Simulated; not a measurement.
Computed results, one entry a study.

## I(V) of Cu(111) / 3.5 Å vacuum / Zn(0001)

The cell holds 22 atoms: 12 Cu and 10 Zn. Cell: a = 2.556 Å, b = 2.556 Å, c = 64.651 Å, α = 90.0°, β = 90.0°, γ = 120.0°. It derives from Cu and Zn. Regions: left lead, 12 atoms (12 Cu); right lead, 10 atoms (10 Zn). Vacuum lies along c.

- method: plane-wave DFT, PBEsol, PAW files; density and current solved under bias between two reservoirs (Landauer), atoms on ideal sites; PAW set soft_1 (and 1 further level or step)
- program: unnamed code
- settings of one run: cutoff 420 eV, 9×9×1 k-mesh, Fermi-Dirac occupations, smearing width 0.1 eV, left face Cu(111), right face Zn(0001), gap 3.5 A, plane to plane, PAW set soft 1
- cost: 1 run, 11 min in all on 4 threads of Arm Neoverse V1, shared host (the runs of this entry)
- notes: The program’s warnings: xc potential rough in thin density. On every other k-point the current differs by up to 5.9 % (at -0.6 V), a sign, though no proof, that the mesh serves.
- conductance at 0 V: 3.3e14 S/m²
- current density at -0.6 V: -1.88e14 A/m²
- current density at -0.3 V: -9.51e13 A/m²
- current density at 0.3 V: 9.98e13 A/m²
- current density at 0.6 V: 2.03e14 A/m²
- voltage drop at 0.6 V: 0.421 V

The junction passes 2.0e14 A/m² at 0.6 V and has a conductance of 3.3e14 S/m² at 0 V. With 0.24 G0 per surface cell the junction lies between tunnelling and contact.

[Hosts, paths, dates, database ids (printed as entryN), source tags and the programs' standing remarks are cut or masked in the printed files.]
